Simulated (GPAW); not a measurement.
# Calculated records

**Si/Au(111): work function by functional and basis**

The cell holds 5 atoms: 4 Au and 1 Si. Cell: a = 2.885 Å, b = 2.885 Å, c = 23.055 Å, α = 90.0°, β = 90.0°, γ = 60.0°. Vacuum lies along c.

```xyz
5
Lattice="2.8850 0.0000 0.0000 1.4425 2.4985 0.0000 0.0000 0.0000 23.0547" Properties=species:S:1:pos:R:3
Au    0.0000    0.0000    7.0000
Au    1.4425    0.8328    9.3556
Au    2.8850    1.6657   11.8486
Au    0.0000    0.0000   14.3873
Si    1.4425    0.8328   16.5616
```

```yaml
method: GPAW, PAW setups; slab in vacuum (and 2 further levels or steps)
program: GPAW 26.7.0
settings_of_one_run: mode pw, cutoff 400 eV, PBE, k mesh (13, 13), fermi-dirac smearing, smearing width 0.1 eV, nbands 200, dipole on, probe 4.8 Å
cost: 9 runs, 37 min in all on 1 thread of Arm Neoverse V1, shared host (the runs of this entry)
notes: The in-plane lattice was kept as typed, which isn’t the functional’s own and leaves some strain; spin-orbit coupling and temperature are left out.
work_function_upper_and_lower_face: 4.482 and 5.213 eV
dipole_along_the_normal: 0.0290 e Å
```

With plane waves and PBE the work function is 4.48 eV on the upper face and 5.21 eV on the lower. The two faces differ by 0.73 eV, the step that the slab's dipole makes (e p/(ε0 A) gives 0.73 eV), so the dipole layer is needed.

[Logs are printed without paths, hosts, clocks, repeated set-up lines and the standing remarks that a program may print on its own settings, such as how far it seeks lower states.]

[Hosts, paths, dates, database ids (printed as entryN), source tags and the programs' standing remarks are cut or masked in the printed files.]
